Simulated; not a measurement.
# Pd(111) / 4.5 Å vacuum / Re(0001) under bias, part 2 of 2

Wanted: I(V), the biased transmission and the potential profile of Pd(111) / 4.5 Å vacuum / Re(0001).

unnamed code; plane-wave DFT, PBE, PAW files; density and current solved under bias between two reservoirs (Landauer), atoms on ideal sites; PAW set soft_1 (the session's first sound run).

So far. Step 2 (The bias sweep): The biased cycles converged, and the potential of a lead differs from one period to the next by at most 116 meV, more than the few hundredths of an eV wanted.

**4. The same junction, with changed settings: output.current_voltage.temperature = 600.0**

The run is repeated with changed settings as a check of sensitivity.

This step: plane-wave DFT, PBE, PAW files; density and current solved under bias between two reservoirs (Landauer), atoms on ideal sites; changed: output.current_voltage.temperature = 600.0; PAW set soft_1.

input.yaml

```yaml
crystal:
  lattice:
    - [2.7505039575, 0.0, 0.0]
    - [-1.3752519787, 2.3820063004, 0.0]
    - [0.0, 0.0, 63.4159682387]
  atoms:
    - { symbol: Pd, position: [0.0, 0.0, 0.1103822932] }
    - { symbol: Pd, position: [0.3333333333, 0.6666666667, 0.1457957252] }
    - { symbol: Pd, position: [0.6666666667, 0.3333333333, 0.1812091571] }
    - { symbol: Pd, position: [0.0, 0.0, 0.2166225891] }
    - { symbol: Pd, position: [0.3333333333, 0.6666666667, 0.2520360211] }
    - { symbol: Pd, position: [0.6666666667, 0.3333333333, 0.2874494531] }
    - { symbol: Pd, position: [0.0, 0.0, 0.322862885] }
    - { symbol: Pd, position: [0.3333333333, 0.6666666667, 0.358276317] }
    - { symbol: Pd, position: [0.6666666667, 0.3333333333, 0.393689749] }
    - { symbol: Pd, position: [0.0, 0.0, 0.4291031809] }
    - { symbol: Pd, position: [0.3333333333, 0.6666666667, 0.4645166129] }
    - { symbol: Re, position: [0.3333333333, 0.6666666667, 0.5354766585] }
    - { symbol: Re, position: [0.6666666667, 0.3333333333, 0.5708907634] }
    - { symbol: Re, position: [0.3333333333, 0.6666666667, 0.6063048682] }
    - { symbol: Re, position: [0.6666666667, 0.3333333333, 0.641718973] }
    - { symbol: Re, position: [0.3333333333, 0.6666666667, 0.6771330778] }
    - { symbol: Re, position: [0.6666666667, 0.3333333333, 0.7125471827] }
    - { symbol: Re, position: [0.3333333333, 0.6666666667, 0.7479612875] }
    - { symbol: Re, position: [0.6666666667, 0.3333333333, 0.7833753923] }
    - { symbol: Re, position: [0.3333333333, 0.6666666667, 0.8187894971] }
    - { symbol: Re, position: [0.6666666667, 0.3333333333, 0.854203602] }
    - { symbol: Re, position: [0.3333333333, 0.6666666667, 0.8896177068] }
kpoints:
  mp_grid: { grid: [8, 8, 1] }
hamiltonian:
  xc: pbe
  pseudopotentials: { kind: paw, paw: { folder: soft_1 } }
scf:
  occupations: { method: fermi_dirac, width: 0.1 }
  max_iter: 80
output:
  current_voltage:
    leads: [[4, 5], [15, 17]]
    bias: [0.3, -0.3, 0.6, -0.6]
    kmesh: [18, 18]
    de: 0.036
    electrode_ends: [10, 11]
    temperature: 600.0
  write_potential: true
  write_density: true
  volumetric_format: npy
```

Run with:

```sh
> dft run input.yaml --threads 4 --pin off --max-ram 15360MiB --backend cpu --events-out ev --progress --plain --runs-dir out
```

Numbers of over 12 decimals in the logs are rounded to 6 here.

Log:

```text
[...]
Crystal: 22 atoms, lattice volume = 415.484 Å³
Basis set: ecut = 420 eV, 8125 PW (Γ)
Bands: 218, of which v1, the nominal top of the filled ones, is band 182 counted from 1 (181 counted from 0)
Symmetry: 6 space group operations
[...]
k-points: 10 of 64 (time reversal used)
[...]
SCF iter   1: F=—  HF=-196346.036901 eV  |F-HF|=—  |Δ(HF+E_count)|=         —  Δρ=3.29e-1  dr2=8.78e4  ethr=3.10e-3  ⟨swp⟩=6.8  Hψ=8219  notcnv=0  defer=10
[...]
SCF iter  15: F=-196261.081610 eV  HF=-196261.081610 eV  |F-HF|=3.09e-8  |Δ(HF+E_count)|=   1.86e-9  Δρ=1.26e-6  dr2=3.31e-8  ethr=2.75e-11  ⟨swp⟩=11.2  Hψ=6959  notcnv=0
SCF 1 converged in 15 iterations: F = -196261.081610 eV  dr2 = 3.31e-8
[...]
bias +0 V, iteration  1: dr2 2.42e-1 eV, mean Fermi level 15.9920 eV
bias +0 V, iteration  2: dr2 2.04e-2 eV, mean Fermi level 15.9910 eV
bias +0 V, iteration  3: dr2 2.24e-3 eV, mean Fermi level 15.9933 eV
bias +0 V, iteration  4: dr2 2.45e-4 eV, mean Fermi level 15.9930 eV
bias +0 V, iteration  5: dr2 8.19e-5 eV, mean Fermi level 15.9932 eV
bias +0 V, iteration  6: dr2 9.39e-6 eV, mean Fermi level 15.9934 eV
bias +0 V, iteration  7: dr2 1.58e-6 eV, mean Fermi level 15.9934 eV
bias +0 V, iteration  8: dr2 5.04e-7 eV, mean Fermi level 15.9934 eV
bias +0 V, iteration  9: dr2 1.36e-7 eV, mean Fermi level 15.9934 eV
bias +0 V, iteration 10: dr2 1.92e-8 eV, mean Fermi level 15.9934 eV
bias +0.3 V, iteration  1: dr2 3.63e2 eV, mean Fermi level 15.9439 eV
bias +0.3 V, iteration  2: dr2 1.85e1 eV, mean Fermi level 15.9742 eV
bias +0.3 V, iteration  3: dr2 1.10e-1 eV, mean Fermi level 15.9884 eV
bias +0.3 V, iteration  4: dr2 7.65e-4 eV, mean Fermi level 15.9884 eV
bias +0.3 V, iteration  5: dr2 6.77e-5 eV, mean Fermi level 15.9882 eV
bias +0.3 V, iteration  6: dr2 2.28e-5 eV, mean Fermi level 15.9876 eV
bias +0.3 V, iteration  7: dr2 9.94e-6 eV, mean Fermi level 15.9879 eV
bias +0.3 V, iteration  8: dr2 8.99e-7 eV, mean Fermi level 15.9878 eV
bias +0.3 V, iteration  9: dr2 1.94e-7 eV, mean Fermi level 15.9878 eV
bias +0.3 V, iteration 10: dr2 4.20e-8 eV, mean Fermi level 15.9878 eV
bias -0.3 V, iteration  1: dr2 4.52e-1 eV, mean Fermi level 15.9989 eV
bias -0.3 V, iteration  2: dr2 1.05e-2 eV, mean Fermi level 15.9952 eV
bias -0.3 V, iteration  3: dr2 1.21e-3 eV, mean Fermi level 15.9965 eV
bias -0.3 V, iteration  4: dr2 3.28e-5 eV, mean Fermi level 15.9962 eV
bias -0.3 V, iteration  5: dr2 5.11e-6 eV, mean Fermi level 15.9963 eV
bias -0.3 V, iteration  6: dr2 7.99e-7 eV, mean Fermi level 15.9962 eV
bias -0.3 V, iteration  7: dr2 1.06e-7 eV, mean Fermi level 15.9963 eV
bias -0.3 V, iteration  8: dr2 3.61e-9 eV, mean Fermi level 15.9963 eV
bias +0.6 V, iteration  1: dr2 1.03e0 eV, mean Fermi level 15.9827 eV
bias +0.6 V, iteration  2: dr2 2.41e-1 eV, mean Fermi level 15.9849 eV
bias +0.6 V, iteration  3: dr2 3.57e-3 eV, mean Fermi level 15.9820 eV
bias +0.6 V, iteration  4: dr2 1.88e-4 eV, mean Fermi level 15.9827 eV
bias +0.6 V, iteration  5: dr2 7.60e-5 eV, mean Fermi level 15.9827 eV
bias +0.6 V, iteration  6: dr2 1.19e-5 eV, mean Fermi level 15.9826 eV
bias +0.6 V, iteration  7: dr2 1.09e-6 eV, mean Fermi level 15.9826 eV
bias +0.6 V, iteration  8: dr2 3.90e-7 eV, mean Fermi level 15.9826 eV
bias +0.6 V, iteration  9: dr2 8.45e-8 eV, mean Fermi level 15.9826 eV
bias -0.6 V, iteration  1: dr2 2.82e0 eV, mean Fermi level 16.0049 eV
bias -0.6 V, iteration  2: dr2 9.75e-2 eV, mean Fermi level 15.9960 eV
bias -0.6 V, iteration  3: dr2 9.00e-3 eV, mean Fermi level 16.0002 eV
bias -0.6 V, iteration  4: dr2 1.17e-3 eV, mean Fermi level 15.9997 eV
bias -0.6 V, iteration  5: dr2 5.95e-5 eV, mean Fermi level 16.0001 eV
bias -0.6 V, iteration  6: dr2 3.90e-5 eV, mean Fermi level 15.9998 eV
bias -0.6 V, iteration  7: dr2 6.11e-7 eV, mean Fermi level 16.0000 eV
bias -0.6 V, iteration  8: dr2 1.08e-7 eV, mean Fermi level 16.0000 eV
bias -0.6 V, iteration  9: dr2 1.20e-8 eV, mean Fermi level 16.0000 eV
transmission: 137 of 1369 steps passed
transmission: 274 of 1369 steps passed
[...]
transmission: 1369 of 1369 steps passed
[...]
SCF converged after 15 iterations
Free energy (F): -196261.081610 eV
[...]
Internal energy: -196260.053529 eV  (E = F + TS)
E sigma→0 (E₀):  -196260.567569 eV
Entropy (-TS):   -1.028081 eV (-46.731 meV/atom)
Fermi energy:    15.986984 eV
[...]
--- Band table (eV; the first three rows and the last of 10) ---
  k-point 0: bands = [... 178 lower, 15.0163, 15.0374, 15.0374, 15.1677, 15.1677, 15.2418, 15.2418, 15.2998, ... 32 higher]
  k-point 1: bands = [... 178 lower, 15.0533, 15.0557, 15.0667, 15.1416, 15.2226, 15.2618, 15.2637, 15.3742, ... 32 higher]
  k-point 2: bands = [... 178 lower, 15.3159, 15.4108, 15.4456, 15.5247, 15.6574, 15.7442, 15.9068, 15.9264, ... 32 higher]
  k-point 9: bands = [... 178 lower, 15.9053, 15.9264, 15.9399, 16.1081, 16.4762, 17.0504, 17.7665, 18.0110, ... 32 higher]
--- Current–voltage curve ---
[...]
electrodes : end at 29.46 and 33.96 Å
  density    : 246 bands, filled at a thermal energy of 1.000e-1 eV; current at 600 K
[...]
-0.3    -1.9552e-6          -1.3679e-6           -1.9533e-6       4.8750e-9     -0.276          -3.84e-3          112.2   8
[...]
-0.6    -4.3111e-6          -3.2486e-6           -4.3139e-6       1.0344e-8     -0.554          -6.93e-3          116.3   9
  At 0 V the conductance is 6.9629e-6 S, 1.0628e14 S/m².
```

Wall time 15 min (4 threads of Arm Neoverse V1, shared host); peak memory 2.6 GiB.

Numbers from this step:

```
conductance at 0 V                        : 1.06e14 S/m²
conductance at 0 V per cell               : 0.08987 G₀
current at 0.3 V                          : 2.70e-6 A
current at -0.3 V                         : -1.96e-6 A
current at 0.6 V                          : 5.90e-6 A
current at -0.6 V                         : -4.31e-6 A
I/V at the lowest positive bias, per cell : 0.1163 G₀
```

Cell area 6.552 Å². Table of current through one cell, I by bias:

| bias (V) | current through one cell, I (μA) |
| --- | --- |
| -0.600 | -4.31 |
| -0.300 | -1.96 |
| 0.000 | 0 |
| 0.300 | 2.70 |
| 0.600 | 5.90 |

Curves for up to five of the biases; the window between the two Fermi levels is ±V/2. Table of transmission per spin, zone mean by energy, zero at the mean Fermi level; read off at these points:

| energy (eV) | 0 V | 0.3 V | -0.3 V | 0.6 V | -0.6 V |
| --- | --- | --- | --- | --- | --- |
| -0.828 | - | - | - | 0.139 | 0.129 |
| -0.756 | - | - | - | 0.118 | 0.113 |
| -0.648 | - | 0.123 | 0.120 | 0.123 | 0.107 |
| -0.576 | - | 0.136 | 0.133 | 0.102 | 0.113 |
| -0.504 | 0.121 | 0.143 | 0.137 | 0.0845 | 0.128 |
| -0.396 | 0.149 | 0.0755 | 0.123 | 0.0970 | 0.128 |
| -0.360 | 0.153 | 0.0813 | 0.133 | 0.121 | 0.120 |
| -0.324 | 0.115 | 0.0889 | 0.130 | 0.0927 | 0.127 |
| -0.252 | 0.0829 | 0.118 | 0.140 | 0.0924 | 0.112 |
| -0.180 | 0.0870 | 0.0962 | 0.0877 | 0.122 | 0.119 |
| -0.108 | 0.112 | 0.0921 | 0.0787 | 0.135 | 0.116 |
| -0.072 | 0.0831 | 0.114 | 0.0776 | 0.141 | 0.0948 |
| 0.000 | 0.0775 | 0.121 | 0.0909 | 0.146 | 0.0673 |
| 0.072 | 0.0911 | 0.124 | 0.0690 | 0.152 | 0.0815 |
| 0.180 | 0.115 | 0.131 | 0.0784 | 0.124 | 0.0731 |
| 0.252 | 0.106 | 0.113 | 0.0994 | 0.108 | 0.0629 |
| 0.288 | 0.120 | 0.104 | 0.109 | 0.111 | 0.0691 |
| 0.324 | 0.112 | 0.0952 | 0.105 | 0.107 | 0.0831 |
| 0.396 | 0.0976 | 0.0924 | 0.122 | 0.0853 | 0.106 |
| 0.504 | 0.102 | 0.0771 | 0.0987 | 0.0794 | 0.105 |
| 0.576 | - | 0.0801 | 0.0896 | 0.0880 | 0.105 |
| 0.648 | - | 0.0807 | 0.101 | 0.109 | 0.0947 |
| 0.756 | - | - | - | 0.101 | 0.0995 |
| 0.828 | - | - | - | 0.0886 | 0.105 |

Table of open channels of the leads at 0 V, zone mean by energy, zero at the Fermi level:

| energy (eV) | channels left | channels right |
| --- | --- | --- |
| -0.540 | 1.72 | 1.55 |
| -0.504 | 1.87 | 1.51 |
| -0.468 | 1.91 | 1.46 |
| -0.432 | 1.96 | 1.46 |
| -0.396 | 1.94 | 1.42 |
| -0.360 | 1.96 | 1.46 |
| -0.324 | 1.91 | 1.40 |
| -0.288 | 1.98 | 1.33 |
| -0.252 | 2.13 | 1.41 |
| -0.216 | 2.02 | 1.40 |
| -0.180 | 1.94 | 1.43 |
| -0.144 | 1.83 | 1.40 |
| -0.108 | 1.85 | 1.31 |
| -0.072 | 1.59 | 1.31 |
| -0.036 | 1.43 | 1.31 |
| 0.000 | 1.30 | 1.31 |
| 0.036 | 1.02 | 1.33 |
| 0.072 | 1.04 | 1.31 |
| 0.108 | 0.910 | 1.30 |
| 0.144 | 0.910 | 1.30 |
| 0.180 | 0.855 | 1.35 |
| 0.216 | 0.651 | 1.33 |
| 0.252 | 0.605 | 1.35 |
| 0.288 | 0.485 | 1.38 |
| 0.324 | 0.522 | 1.34 |
| 0.360 | 0.522 | 1.27 |
| 0.396 | 0.559 | 1.32 |
| 0.432 | 0.577 | 1.34 |
| 0.468 | 0.540 | 1.30 |
| 0.504 | 0.540 | 1.23 |
| 0.540 | 0.540 | 1.23 |

Table of Hartree potential energy less that at 0 V, planar mean by z:

| z (Å) | 0.3 V (eV) | -0.3 V (eV) | 0.6 V (eV) | -0.6 V (eV) |
| --- | --- | --- | --- | --- |
| 0.0 | -0.0096 | 0.00692 | -0.0225 | 0.0129 |
| 2.5 | 0.0609 | -0.0643 | 0.119 | -0.130 |
| 5.0 | 0.129 | -0.132 | 0.256 | -0.265 |
| 7.5 | 0.144 | -0.147 | 0.288 | -0.293 |
| 10.0 | 0.144 | -0.147 | 0.288 | -0.293 |
| 12.5 | 0.142 | -0.145 | 0.284 | -0.290 |
| 15.0 | 0.140 | -0.143 | 0.278 | -0.286 |
| 17.5 | 0.138 | -0.142 | 0.275 | -0.284 |
| 20.0 | 0.138 | -0.142 | 0.275 | -0.284 |
| 22.5 | 0.141 | -0.143 | 0.277 | -0.288 |
| 25.0 | 0.143 | -0.143 | 0.284 | -0.289 |
| 27.5 | 0.139 | -0.142 | 0.278 | -0.288 |
| 30.0 | 0.133 | -0.138 | 0.261 | -0.278 |
| 32.5 | -0.0396 | 0.0627 | -0.0641 | 0.104 |
| 35.0 | -0.113 | 0.128 | -0.223 | 0.261 |
| 37.5 | -0.116 | 0.127 | -0.224 | 0.257 |
| 40.0 | -0.127 | 0.132 | -0.251 | 0.268 |
| 42.5 | -0.140 | 0.140 | -0.280 | 0.282 |
| 45.0 | -0.144 | 0.143 | -0.287 | 0.288 |
| 47.5 | -0.150 | 0.148 | -0.299 | 0.298 |
| 50.0 | -0.154 | 0.152 | -0.308 | 0.305 |
| 52.5 | -0.155 | 0.153 | -0.309 | 0.306 |
| 55.0 | -0.156 | 0.153 | -0.310 | 0.306 |
| 57.5 | -0.155 | 0.154 | -0.311 | 0.308 |
| 60.0 | -0.105 | 0.104 | -0.214 | 0.207 |
| 62.5 | -0.0354 | 0.0330 | -0.0743 | 0.0652 |

With the changed settings the conductance at 0 V moves by 7.8 % from the earlier run's 9.9e13 S/m².

**5. Summary of results**

```json
{
  "conductance at 0 V": "9.9e13 S/m²",
  "current density at -0.6 V": "-6.50e13 A/m²",
  "current density at -0.3 V": "-2.87e13 A/m²",
  "current density at 0.3 V": "4.15e13 A/m²",
  "current density at 0.6 V": "9.08e13 A/m²",
  "voltage drop at 0.6 V": "0.535 V"
}
```

**Reading.** The junction passes 9.1e13 A/m² at 0.6 V and has a conductance of 9.9e13 S/m² at 0 V. With 0.083 G0 per surface cell the junction lies between tunnelling and contact. 89.2 % of the bias falls between the cuts in the two leads at 0.6 V, the rest at the reservoirs. From 0.3 to 0.6 V in size, I/V changes by a factor of 1.1 on the positive branch (near linear) and 1.1 on the negative one (near linear). The conductance at 0 V is 0.71 times I/V at 0.3 V: the 0 V transmission averaged over ±0.15 eV is 0.094; the step from there to 0.12 is the change of the transmission under bias. The leads' potential fails to repeat by up to 116 meV, more than the few hundredths of an eV wanted. On every other k-point the current differs by up to 33 % (at -0.3 V), so the mesh isn't converged. Spin-orbit coupling is left out, which matters for Re. Re(0001) is compressed by 0.37 % in plane to fit Pd(111), at its own atomic volume.

[Logs are printed without paths, hosts, clocks, repeated set-up lines and the standing remarks that a program may print on its own settings, such as how far it seeks lower states.]

[Hosts, paths, dates, database ids (printed as entryN), source tags and the programs' standing remarks are cut or masked in the printed files.]
